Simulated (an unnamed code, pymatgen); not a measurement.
## Powder indexing, worked

A single-phase powder gives the lines below with Cu Kα1 X-rays, λ = 1.54056 Å. It contains Rh, Cr and S.

The pattern is calculated, not measured: kinematic powder X-ray diffraction, neutral independent atoms without anomalous dispersion, Lorentz-polarisation factor of an unpolarised beam without monochromator (pymatgen; no thermal factor). Listed are lines of intensity 2 or more between 5° and 50°.

```
2θ (°)      I
16.054  100.0
16.925    7.1
18.924    6.4
26.432    2.9
27.200    2.7
30.995    2.2
31.078    3.8
31.554   34.9
32.406   16.6
38.290   68.0
38.390   33.7
41.177   15.7
42.291    2.2
43.012    6.8
49.534    4.2
49.809    5.1
```

Q: What are the crystal system, the lattice parameters and the possible space groups?

A cell with monoclinic axes accounts for every line: 1/d² = h²a*² + k²b*² + l²c*² + 2hl a*c* cos β*. Least squares over the listed lines gives a*² = 0.036501, b*² = 0.088093, c*² = 0.032866 and 2a*c* cos β* = 0.023820 Å⁻².

| 2θ (°) | 1/d² obs | hkl | 1/d² calc |
| --- | --- | --- | --- |
| 16.054 | 0.03286 | 001 | 0.03287 |
| 16.925 | 0.03650 | 100 | 0.03650 |
| 18.924 | 0.04555 | 1 0 -1 | 0.04555 |
| 26.432 | 0.08809 | 010 | 0.08809 |
| 27.200 | 0.09319 | 101 | 0.09319 |
| 30.995 | 0.12033 | 1 0 -2 | 0.12032 |
| 31.078 | 0.12096 | 011 | 0.12096 |
| 31.554 | 0.12460 | 110 | 0.12459 |
| 32.406 | 0.13123 | 2 0 -1 | 0.13123 |
| 38.290 | 0.18128 | 111 | 0.18128 |
| 38.390 | 0.18219 | 2 0 -2 | 0.18219 |
| 41.177 | 0.20842 | 1 1 -2 | 0.20842 |
| 42.291 | 0.21932 | 2 1 -1 | 0.21932 |
| 43.012 | 0.22651 | 201 | 0.22651 |
| 49.534 | 0.29579 | 003 | 0.29579 |
| 49.809 | 0.29887 | 2 0 -3 | 0.29888 |

Cell: a = 5.5740 Å, b = 3.3692 Å, c = 5.8743 Å, β = 110.11°; volume 103.6 Å³. Other choices of a and c in the same plane describe the same lattice.

In the true structure no condition holds for general hkl: the lattice is primitive. The space group sets no further condition on zones or rows. Absences alone leave P2, Pm and P2/m; intensities must choose among them.

The lines alone don't give the cell's content. In the model, 1 formula unit of CrRhS4 fills the cell, 17.3 Å³ a site, density 4.54 g/cm³.

The pattern was computed from this structure, CrRhS4, P2/m (no. 10):

| site | atom | x | y | z |
| --- | --- | --- | --- | --- |
| 1g | Rh | 1/2 | 0 | 1/2 |
| 1f | Cr | 0 | 1/2 | 1/2 |
| 2m | S | 0.7562 | 0 | 0.2541 |
| 2n | S | 0.2478 | 1/2 | 0.2539 |

A made-up structure: cell and coordinates come from a PBEsol relaxation of a made-up starting structure.

What the underlying runs cost (CrRhS4), all on 4 threads of Arm Neoverse V2, shared host:

| program | run | level | atoms | k-mesh | cutoff | wall time |
| --- | --- | --- | --- | --- | --- | --- |
| pymatgen | X-ray powder pattern | – | – | – | – | 1 s |
| unnamed code | cell relaxation | PBEsol, spin-polarised | 6 | 5×7×5 | 420 eV | 50 s |

[Logs are printed without paths, hosts, clocks, repeated set-up lines and the standing remarks that a program may print on its own settings, such as how far it seeks lower states.]

[A formula made up here can match a known compound.]
